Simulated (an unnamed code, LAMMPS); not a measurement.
# Which site? Cd in place of Zn in Zn39S26Se13 with crystalline order left by the classical run (78 atoms), part 2 of 3

At which site of Zn39S26Se13 with crystalline order left by the classical run (78 atoms) does Cd in place of Zn cost least, and what about the site decides it?

unnamed code; Kohn-Sham DFT, PBE, PAW (set soft_2, large core), plane waves.

The cell: 39 Zn, 26 S and 13 Se. The quench rate of 10 K/ps is many orders above laboratory rates. The network of bonds at the start is that of the classical potential that made the cell. The Brillouin zone is sampled at Γ only, in a cell whose shortest periodic width is 12 Å.

So far. Step 2 (Single point at the start): The r.m.s. force at the start is 0.30 eV/Å. Step 3 (Relaxation): The relaxation converged after 8 steps, 2.80 eV below its start, with a largest force component of 0.019 eV/Å.

### Step 4. Single point at the relaxed geometry

The electronic structure is read at the final geometry, in a run of its own.

The input, input.yaml:

```yaml
crystal:
  lattice:
    - [11.8, 0.0, 0.0]
    - [0.0, 11.8, 0.0]
    - [0.0, 0.0, 11.8]
  atoms:
    - { symbol: Zn, position: [0.17474, 0.43383, 0.38963] }
    - { symbol: Zn, position: [0.34883, 0.39371, 0.92838] }
    - { symbol: Zn, position: [0.56083, 0.65183, 0.0361] }
    - { symbol: Zn, position: [0.86338, 0.15548, 0.94387] }
    - { symbol: Zn, position: [0.25211, 0.64851, 0.14267] }
    - { symbol: Zn, position: [0.74888, 0.15557, 0.63795] }
    [... 66 atom lines left out ...]
    - { symbol: Se, position: [0.60784, 0.52765, 0.19492] }
    - { symbol: Se, position: [0.30835, 0.02451, 0.29833] }
    - { symbol: Se, position: [0.2086, 0.77504, 0.49004] }
    - { symbol: Se, position: [0.80928, 0.0283, 0.79112] }
    - { symbol: Se, position: [0.70623, 0.27942, 0.9908] }
    - { symbol: Se, position: [0.50341, 0.52619, 0.88467] }
kpoints:
  mp_grid: { grid: [1, 1, 1] }
hamiltonian:
  xc: pbe
  pseudopotentials: { kind: paw, core: large }
scf:
  occupations: { method: gaussian, width: 0.025 }
output:
  forces: true
  stress: true
  populations: true
  dos:
    method: { smearing: { sigma: 0.08 } }
    de: 0.1
    projected: { site_lists: { S: [S], Se: [Se], Zn: [Zn] } }
  eigenvalues: true
  write_density: true
  write_potential: true
  volumetric_format: npy
```

Command:

```bash
> dft run input.yaml --threads 4 --pin off --max-ram 8192MiB --backend cpu --events-out ev --progress --plain --runs-dir out
```

Numbers of over 12 decimals in the logs are rounded to 6 here.

The program printed:

```text
[...]
Crystal: 78 atoms, lattice volume = 1643.032 Å³
Basis set: ecut = 420 eV, 31967 PW (Γ), exchange–correlation on 160×160×160 points (8 copies of the dense FFT grid, shifted against one another)
Bands: 429, of which v1, the nominal top of the filled ones, is band 351 counted from 1 (350 counted from 0)
Symmetry: 1 space group operations
[...]
k-points: 1
[...]
SCF iter   1: F=—  HF=-186471.765748 eV  |F-HF|=—  |Δ(HF+E_count)|=         —  Δρ=3.71e-2  dr2=1.53e1  ethr=3.10e-3  ⟨swp⟩=8.0  Hψ=2047  notcnv=0  defer=53
[...]
SCF iter  14: F=-186467.737091 eV  HF=-186467.737091 eV  |F-HF|=1.73e-8  |Δ(HF+E_count)|=   5.41e-8  Δρ=8.24e-7  dr2=1.37e-8  ethr=1.42e-11  ⟨swp⟩=22.0  Hψ=4749  notcnv=0
SCF 1 converged in 14 iterations: F = -186467.737091 eV  dr2 = 1.37e-8
[...]
SCF converged after 14 iterations
Free energy (F): -186467.737091 eV
[...]
Internal energy: -186467.737091 eV  (E = F + TS)
E sigma→0 (E₀):  -186467.737091 eV
Fermi energy:    6.528198 eV
[...]
--- Forces (eV/Å), atoms counted from 1 ---
  atom   1  Zn     0.00985177     0.00656199    -0.00584681
  atom   2  Zn     0.00057075    -0.00550071     0.00794699
  atom   3  Zn    -0.00250577    -0.00120618    -0.00387603
  atom   4  Zn     0.00125077     0.00995408    -0.00534747
  atom   5  Zn    -0.00486541    -0.00107373    -0.00249438
  atom   6  Zn    -0.00260407     0.00224031    -0.00078538
  atom   7  Zn    -0.00478664     0.01199515    -0.00638372
  atom   8  Zn     0.00026727     0.00093658    -0.00301647
  atom   9  Zn     0.00400726     0.00310216     0.00328641
  atom  10  Zn     0.00621901     0.01172914     0.01852172
  atom  11  Zn     0.00720560    -0.00821150     0.00090975
  atom  12  Zn    -0.00105966    -0.00176216     0.00293783
  atom  13  Zn    -0.00610893     0.00238694    -0.00254407
  atom  14  Zn    -0.00063976     0.00317281     0.00749475
[...]
atom  77  Se     0.00456390    -0.00171353    -0.00699418
  atom  78  Se     0.00600336     0.00689600    -0.00039885
  max |Σ_I F_I| component: 1.81e-5 eV/Å
--- Stress (GPa, compression-positive) ---
        3.864895       0.109623      -0.022152
        0.109623      -0.814309       0.010488
       -0.022152       0.010488       3.796034
  P = ⅓ Tr σ = 2.2822 GPa (22.822 kbar)
--- Band table (eV) ---
[...]
--- Löwdin populations: 78 sites ---
  site symbol       q [e]
     0     Zn     10.7412
     1     Zn     10.7329
     2     Zn     10.7310
[...]
77     Se      7.0629
  spilling = 0.011116 (of n_electrons = 702.000000)
```

Elapsed: 41 s, on 4 threads of Arm Neoverse V1, shared host; peak memory 2.2 GiB.

Read from the output:

| Quantity | Value |
| --- | --- |
| free energy | -186467.7371 eV |
| free energy per atom | -2390.6120 eV/atom |
| SCF cycles | 14 |
| pressure | 2.282 GPa |
| r.m.s. force component | 0.00649 eV/Å |
| longest force | 0.02642 eV/Å |
| Fermi energy | 6.528 eV |
| gap (highest filled to lowest empty level) | 1.477 eV |
| spilling of the projection | 0.01112 |

Density of states as counts of states in windows of 1 eV (from the Fermi level), total and the larger projections:

```
from (eV)  to (eV)  total   Zn d   S p  Se p  Zn s   S s
      -14      -13   60.7    2.1   0.2   0.2   6.9  34.0
      -13      -12   15.2    0.8   0.1   0.0   0.6   9.0
      -12       -9    0.0    0.0   0.0   0.0   0.0   0.0
       -9       -8    0.3    0.3   0.0   0.0   0.0   0.0
       -8       -7  259.5  238.1  13.4   4.8   2.5   0.2
       -7       -6  132.5  125.3   2.7   1.3   1.7   0.9
       -6       -5   52.8    8.0  20.6   9.7  12.0   1.3
       -5       -4   26.0    3.2  13.5   5.3   2.2   0.8
       -4       -3   42.5    3.6  26.0   8.7   1.7   0.7
       -3       -2   71.5    5.2  39.8  22.2   1.1   0.3
       -2       -1   34.9    2.3  17.2  13.8   0.2   0.1
       -1        0    4.0    0.3   2.1   1.5   0.0   0.0
        0        1    2.0    0.0   0.1   0.0   1.2   0.4
        1        2    2.0    0.0   0.0   0.0   0.0   0.0
        2        3   36.0    0.2   4.7   2.1  13.5   1.3
        3        4   43.6    0.1   5.1   2.6  13.4   1.1
        4        5   39.3    0.1   3.3   1.8   7.1   0.2
```

The curve was stored every 0.100 eV, coarse against its broadening of 0.08 eV, so these counts are rough.

Between -15 and -14 eV lie 2 more states.

The levels nearest the highest filled one (over half full), pooled over k-points and spins:

```csv
level less the highest filled one (eV),occupation
-0.630,2
-0.511,2
-0.457,2
-0.426,2
-0.0773,2
0,2
1.48,0
2.30,0
2.91,0
2.94,0
3.04,0
3.13,0
```

Electrostatic potential energy in the bc plane at fractional x = 0.303, with atoms of Zn and S and Se within 0.2 Å of it. With pseudopotentials it is smooth inside the atoms' cores, unlike the true potential.

Ten even steps from '0' (-31 eV) to '9' (11 eV), each cell a mean:
```
889999999986435788899999999853368
899999999984112689999999999731148
999999999986435799999999988864468
999999986457888999999998533688889
999999850003799999999986010178999
999999840102799999999986000178999
999999974236999999999998644687788
999999999899999999999999998852247
899999999999999999999999999730026
899999999999999998899999999853247
999999999999999999999999999988789
999887788999999999998888888899999
999753478899999999987567888899999
998743468999999999986457889999999
778876789999999988888778999999998
002689999999999742258999999999973
000489999999998501017999999999850
001589999999998510027999999999971
556778899999999865578788999999987
886312689999999999875347899999999
973000378999999999873125889999999
984101488889999999986457888999999
988656889899999999998888989999999
888889999998888888899999999988888
```
Columns run along b (11.8 Å; values clipped at the 3rd and 97th percentile), rows up along c (11.8 Å). Atoms in or near the plane, at fractional coordinates: Zn at (0.13, 0.13), S at (0.53, 0.29), S at (0.29, 0.78), S at (0.78, 0.79), Se at (0.02, 0.30).

Valence density in the bc plane at fractional x = 0.303, with atoms of Zn and S and Se within 0.2 Å of it. It is the smooth field of the valence electrons, not physical close to the nuclei.

Ten steps, logarithmic in the rise over the least value, from '0' (0 e/Å³) to '9' (24 e/Å³), each cell a mean:
```
111000000001332212110000000123321
110000000012453211100000000134421
000000001112332100000000111223211
000000112332211000000001233321100
000000133233210000000012323321000
000000133233200000000012323321000
000000123332100000000001233321110
000000001111000000000000111124431
110000000000000011100000000136642
111000000000000111110000000123431
110000000000000011110000111111111
000011111110000001111111111100000
000123322110000000011222221100000
001123321100000000011221111000000
222111110000000111111111000000001
223210000000001233332100000000122
112210000000001332332100000000123
223210000000001233332100000000123
222211000000000123322110000000012
112454210000000001112331100000000
013797311110000000013442111000000
012686311111000000012222111100000
011222111111000001111111111100000
111100000001111111110000000011111
```
Columns run along b (11.8 Å), rows up along c (11.8 Å). Atoms in or near the plane, at fractional coordinates: Zn at (0.13, 0.13), S at (0.53, 0.29), S at (0.29, 0.78), S at (0.78, 0.79), Se at (0.02, 0.30).

The highest filled and lowest empty levels differ by 1.48 eV (at Γ alone); a semilocal functional tends to put such gaps too low. In a disordered cell it changes from sample to sample, and tail or defect levels can set it. The largest share in the top eV of filled states is S p (53 % of the projected weight), and in the lowest eV of empty states Zn s (61 % of the projected weight).

### Step 5. Cd on a site of Zn, site Zn15

The site has 3 bonded neighbours (S3) at 2.26 Å on average, by cutoffs that count no bonds between two metal atoms or like ions. The change is made in the relaxed cell and the atoms are relaxed again.

The input, input.yaml:

```yaml
crystal:
  lattice:
    - [11.8, 0.0, 0.0]
    - [0.0, 11.8, 0.0]
    - [0.0, 0.0, 11.8]
  atoms:
    [... atom lines 1 to 11 left out ...]
    - { symbol: Zn, position: [0.55798, 0.91223, 0.53938] }
    - { symbol: Zn, position: [0.65839, 0.15697, 0.34253] }
    - { symbol: Zn, position: [0.05348, 0.64902, 0.55381] }
    - { symbol: Cd, position: [0.04686, 0.43843, 0.00641] }
    - { symbol: Zn, position: [0.6594, 0.40398, 0.82894] }
    - { symbol: Zn, position: [0.14965, 0.89599, 0.33655] }
    - { symbol: Zn, position: [0.85374, 0.89948, 0.44666] }
    [... atom lines 19 to 78 left out ...]
kpoints:
  mp_grid: { grid: [1, 1, 1] }
hamiltonian:
  xc: pbe
  pseudopotentials: { kind: paw, core: large }
scf:
  occupations: { method: gaussian, width: 0.025 }
output:
  forces: true
  eigenvalues: true
relax:
  f_tol: 0.05
  max_steps: 90
```

The program printed:

```text
[...]
Crystal: 78 atoms, lattice volume = 1643.032 Å³
Basis set: ecut = 420 eV, 31967 PW (Γ), exchange–correlation on 160×160×160 points (8 copies of the dense FFT grid, shifted against one another)
Bands: 433, of which v1, the nominal top of the filled ones, is band 355 counted from 1 (354 counted from 0)
Symmetry: 1 space group operations
[...]
k-points: 1
[...]
SCF iter   1: F=—  HF=-191406.120497 eV  |F-HF|=—  |Δ(HF+E_count)|=         —  Δρ=3.69e-2  dr2=1.53e1  ethr=3.10e-3  ⟨swp⟩=9.0  Hψ=1955  notcnv=0  defer=20
[...]
SCF iter  10: F=—  HF=-191402.067983 eV  |F-HF|=—  |Δ(HF+E_count)|=   1.19e-4  Δρ=2.51e-5  dr2=1.60e-5  ethr=8.48e-9  ⟨swp⟩=15.0  Hψ=2713  notcnv=0
SCF iter  11: F=-191402.067991 eV  HF=-191402.068009 eV  |F-HF|=1.83e-5  |Δ(HF+E_count)|=   2.60e-5  Δρ=3.18e-5  dr2=1.05e-5  ethr=2.25e-9  ⟨swp⟩=5.0  Hψ=1752  notcnv=0
SCF 1 converged in 11 iterations: F = -191402.067991 eV  dr2 = 1.05e-5
[...]
relax step   1: F+E_penalty+E_count = -191402.06799080 eV  Δ(F+E_penalty+E_count) = +0.000e0 eV  max|allowed force component| = 2.188e0 eV/Å  Δτ_max = 0.0000 Å  (11 SCF iters, dr2 threshold 6.25e-5 eV, accepted)
[...]
relax step   2: F+E_penalty+E_count = -191402.61074247 eV  Δ(F+E_penalty+E_count) = -5.428e-1 eV  max|allowed force component| = 3.360e-1 eV/Å  Δτ_max = 0.1372 Å  (6 SCF iters, dr2 threshold 1.00e-4 eV, accepted)
[...]
relax step   3: F+E_penalty+E_count = -191402.64454682 eV  Δ(F+E_penalty+E_count) = -3.380e-2 eV  max|allowed force component| = 5.982e-2 eV/Å  Δτ_max = 0.0534 Å  (6 SCF iters, dr2 threshold 7.06e-6 eV, accepted)
[...]
relax step   4: F+E_penalty+E_count = -191402.64693718 eV  Δ(F+E_penalty+E_count) = -2.390e-3 eV  max|allowed force component| = 2.203e-2 eV/Å  Δτ_max = 0.0256 Å  (8 SCF iters, accepted)
SCF converged after 8 iterations
Free energy (F): -191402.646937 eV
[...]
Internal energy: -191402.646937 eV  (E = F + TS)
E sigma→0 (E₀):  -191402.646937 eV
Fermi energy:    6.621646 eV
[...]
Σ components = -191402.646937   (vs F -191402.646937, Δ=0.00e0)
--- Forces (eV/Å), atoms counted from 1 ---
  atom   1  Zn    -0.00248621    -0.00129810     0.00674849
  atom   2  Zn     0.00606752    -0.00193328     0.00111110
  atom   3  Zn    -0.00234452    -0.00138917    -0.00014710
  atom   4  Zn     0.00997678    -0.00507580     0.00254089
[...]
atom  78  Se    -0.00365833     0.00244897     0.00061943
  max |Σ_I F_I| component: 2.23e-5 eV/Å
--- Band table (eV) ---
[...]
--- Relaxed structure (4 steps of the walk, 4 accepted, 0 SCFs on fresh bases) ---
  F+E_penalty+E_count = -191402.64693718 eV   max|allowed force component| = 2.203e-2 eV/Å
  atoms:
    - { symbol: Zn, position: [0.174119, 0.434421, 0.391275] }
    - { symbol: Zn, position: [0.352953, 0.393943, 0.927624] }
    - { symbol: Zn, position: [0.560466, 0.652270, 0.036267] }
    - { symbol: Zn, position: [0.860810, 0.151145, 0.941976] }
[...]
- { symbol: Se, position: [0.507194, 0.526391, 0.883692] }
```

Run time: 1.7 min. Hardware: 4 threads; peak memory 2.3 GiB; 6.6 min of CPU time.

The relaxation converged after 4 steps, 0.579 eV below its start, with a largest force component of 0.022 eV/Å.

The surroundings of the Cd atom, after relaxation, nearest first, numbered as they follow in the input and with coordinates relative to it.

```csv
atom,x,y,z,distance (Å),bonds
Cd15,0.00,0.00,0.00,0.00,3
S65,2.05,1.27,-0.33,2.43,4
S41,-0.49,-1.88,-1.47,2.44,4
S49,-1.81,1.28,1.04,2.45,4
Zn30,-0.95,-0.23,-3.21,3.35,4
Zn31,-2.32,2.65,-0.85,3.62,4
Zn38,1.27,2.63,-2.16,3.63,4
Zn2,3.58,-0.45,-1.02,3.75,4
Zn36,-3.43,-0.33,1.55,3.78,4
Zn5,2.42,2.59,1.55,3.87,4
S46,-2.79,1.13,-2.57,3.96,4
Zn28,-1.11,2.68,2.79,4.02,4
S59,0.79,1.12,-3.80,4.04,3
Zn37,1.37,-3.14,-2.16,4.05,4
Zn4,-2.23,-3.31,-0.85,4.08,4
```

The column of bonds counts only the pairs Zn-S within 2.77 Å, Zn-Se within 2.88 Å, S-Cd within 2.91 Å; other neighbours, such as metal atoms beside each other in a compound, aren't counted, and periodic images can show an atom twice.

The largest move is 0.18 Å, by S41.

### Step 6. Cd on a site of Zn, site Zn3

The site has 4 bonded neighbours (Se3S) at 2.41 Å on average. 

Input and log are left out; they have the form of those shown for this kind of step.

Elapsed: 1.7 min, on 4 threads of Arm Neoverse V1, shared host; peak memory 2.3 GiB.

The relaxation converged after 4 steps, 0.522 eV below its start, with a largest force component of 0.014 eV/Å.

Local excerpt of 10 atoms (numbers count through the whole input) about the Cd atom, after relaxation; x, y, z are measured from there.

| atom | x | y | z | distance (Å) | bonds |
| --- | --- | --- | --- | --- | --- |
| Cd3 | 0.00 | 0.00 | 0.00 | 0.00 | 4 |
| S61 | 1.87 | 1.60 | -0.50 | 2.51 | 4 |
| Se78 | -0.71 | -1.58 | -1.89 | 2.57 | 4 |
| Se70 | -1.93 | 1.58 | 0.71 | 2.59 | 4 |
| Se73 | 0.59 | -1.55 | 2.00 | 2.60 | 4 |
| Zn31 | 3.51 | 0.05 | -1.10 | 3.68 | 4 |
| Zn9 | 1.18 | 0.12 | 3.70 | 3.89 | 4 |
| Zn5 | -3.68 | -0.03 | 1.27 | 3.89 | 4 |
| Zn24 | 1.16 | 2.98 | -2.22 | 3.90 | 4 |
| Zn10 | -1.36 | -0.06 | -3.71 | 3.95 | 4 |

The column of bonds counts only the pairs Zn-S within 2.77 Å, Zn-Se within 2.88 Å, S-Cd within 2.93 Å, Se-Cd within 3.09 Å; other neighbours, such as metal atoms beside each other in a compound, aren't counted, and periodic images can show an atom twice.

The largest move is 0.16 Å, by Se78.

### Step 7. Cd on a site of Zn, site Zn21

The site has 4 bonded neighbours (Se2S2) at 2.39 Å on average. 

Input and log are left out; they have the form of those shown for this kind of step.

Elapsed: 1.8 min, on 4 threads of Arm Neoverse V1, shared host; peak memory 2.3 GiB.

The relaxation converged after 4 steps, 0.566 eV below its start, with a largest force component of 0.048 eV/Å.

The surroundings of the Cd atom, after relaxation, nearest first, numbered as they follow in the input and with coordinates relative to it.

| atom | x | y | z | distance (Å) | bonds |
| --- | --- | --- | --- | --- | --- |
| Cd21 | 0.00 | 0.00 | 0.00 | 0.00 | 4 |
| S55 | 0.64 | -1.52 | 1.87 | 2.50 | 4 |
| S40 | 1.88 | 1.58 | -0.60 | 2.53 | 4 |
| Se70 | -0.68 | -1.62 | -1.90 | 2.59 | 4 |
| Se74 | -1.96 | 1.57 | 0.69 | 2.61 | 4 |
| Zn11 | -2.01 | 2.67 | -1.38 | 3.61 | 3 |
| Zn26 | 3.50 | -0.04 | -1.18 | 3.69 | 4 |
| Zn12 | 1.16 | 0.07 | 3.53 | 3.72 | 4 |
| Zn17 | -3.71 | -0.11 | 1.10 | 3.87 | 4 |
| Zn35 | 1.11 | 2.99 | -2.31 | 3.93 | 4 |

The column of bonds counts only the pairs Zn-S within 2.77 Å, Zn-Se within 2.88 Å, S-Cd within 2.93 Å, Se-Cd within 3.09 Å; other neighbours, such as metal atoms beside each other in a compound, aren't counted, and periodic images can show an atom twice.

The largest move is 0.24 Å, by Se74.

(Continued in part 3 of 3.)

[Logs are printed without paths, hosts, clocks, repeated set-up lines and the standing remarks that a program may print on its own settings, such as how far it seeks lower states.]

[Hosts, paths, dates, database ids (printed as entryN), source tags and the programs' standing remarks are cut or masked in the printed files.]
